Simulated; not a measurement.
# Calculated records

### Stack of 1T-PbSTe under 1T-SnS2, unshifted in a perpendicular field

The cell holds 6 atoms: 1 Te, 1 Pb, 3 S and 1 Sn. Cell: a = 3.707 Å, b = 3.707 Å, c = 27.783 Å, α = 90.0°, β = 90.0°, γ = 120.0°. Regions: layer 1: 1T-PbSTe, 3 atoms (1 Te, 1 Pb and 1 S); layer 2: 1T-SnS2, 3 atoms (2 S and 1 Sn). Vacuum lies along c.

* method: plane-wave DFT, PBE-D3(BJ), built-in PAW (and 4 further levels or steps)
* program: unnamed code
* settings of one run: cutoff 420 eV, 18×18×1 k-mesh, smearing width 0.02585 eV, 2 layers, stack of 1T-PbSTe under 1T-SnS2, unshifted, PAW set soft 2
* cost: 13 runs, 6.9 min in all on 4 threads of Intel Xeon Platinum 8488C (Sapphire Rapids), shared host (the runs of this entry)
* notes: The program’s warnings: xc potential rough in thin density. There is no gap over 0.03 eV, with or without the field. The field series itself is without spin-orbit coupling.
* gap without field: none
* work function, upper face: 5.85 eV
* step between the vacuum levels: 0.721 eV
* equivalent conductor thickness, atoms held: 11.6 Å
* equivalent conductor thickness, atoms relaxed: 11.7 Å
* largest split over 2k that stays linear in k at 0.3 V/Å: 0.441 eV Å

The induced dipole equals that of a perfect conductor 11.58 Å thick, while the outer atoms lie 9.78 Å apart. The two faces differ: the vacuum level above lies 0.72 eV higher than the one below.

[Hosts, paths, dates, database ids (printed as entryN), source tags and the programs' standing remarks are cut or masked in the printed files.]

[Maps of the electrostatic potential energy from the program leave out the sawtooth potential of an applied field or a dipole correction, so their vacuum need not be flat; planar profiles and work functions include it.]
